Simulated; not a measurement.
Records of electronic-structure calculations.

```cif
data_p
_symmetry_space_group_name_H-M 'P 1'
_symmetry_Int_Tables_number 1
_cell_length_a 3.2504
_cell_length_b 3.2504
_cell_length_c 24.4128
_cell_angle_alpha 90.000
_cell_angle_beta 90.000
_cell_angle_gamma 120.000
_cell_volume 223.37
loop_
_atom_site_label
_atom_site_type_symbol
_atom_site_fract_x
_atom_site_fract_y
_atom_site_fract_z
_atom_site_occupancy
P1 P 0.66667 0.33333 0.36866 1
P2 P 0.33333 0.66667 0.41970 1
P3 P 0.33333 0.66667 0.58030 1
P4 P 0.66667 0.33333 0.63134 1
_calc_subject 'Blue phosphorene bilayer (AA') in a perpendicular field'
_calc_method 'plane-wave DFT, PBE-D3(BJ), built-in PAW (and 9 further levels or steps)'
_calc_program 'unnamed code'
_calc_settings_of_one_run 'cutoff 420 eV, 18×18×1 k-mesh, smearing width 0.02585 eV, 2 layers, stack blue phosphorene bilayer (AA')'
_calc_cost '17 runs, 6 min in all on 2 threads of Arm Neoverse V2, shared host (the runs of this entry)'
_calc_notes 'The program’s warnings: xc potential rough in thin density. Across the functionals the thickness runs from 7.43 to 7.67 Å; those runs use a coarser k-mesh, so they are to be compared with each other. Semilocal functionals give gaps that are too small, and excitons are not included.'
_calc_gap_without_field '1.49 eV'
_calc_ionisation_energy_upper_face '5.86 eV'
_calc_electron_affinity_upper_face '4.38 eV'
_calc_equivalent_conductor_thickness_atoms_held '7.56 Å'
_calc_equivalent_conductor_thickness_lda '7.67 Å'
_calc_equivalent_conductor_thickness_pbe '7.58 Å'
_calc_equivalent_conductor_thickness_r2scan '7.49 Å'
_calc_equivalent_conductor_thickness_hse06 '7.43 Å'
```

[Logs are printed without paths, hosts, clocks, repeated set-up lines and the standing remarks that a program may print on its own settings, such as how far it seeks lower states.]

[Hosts, paths, dates, database ids (printed as entryN), source tags and the programs' standing remarks are cut or masked in the printed files.]

[Maps of the electrostatic potential energy from the program leave out the sawtooth potential of an applied field or a dipole correction, so their vacuum need not be flat; planar profiles and work functions include it.]
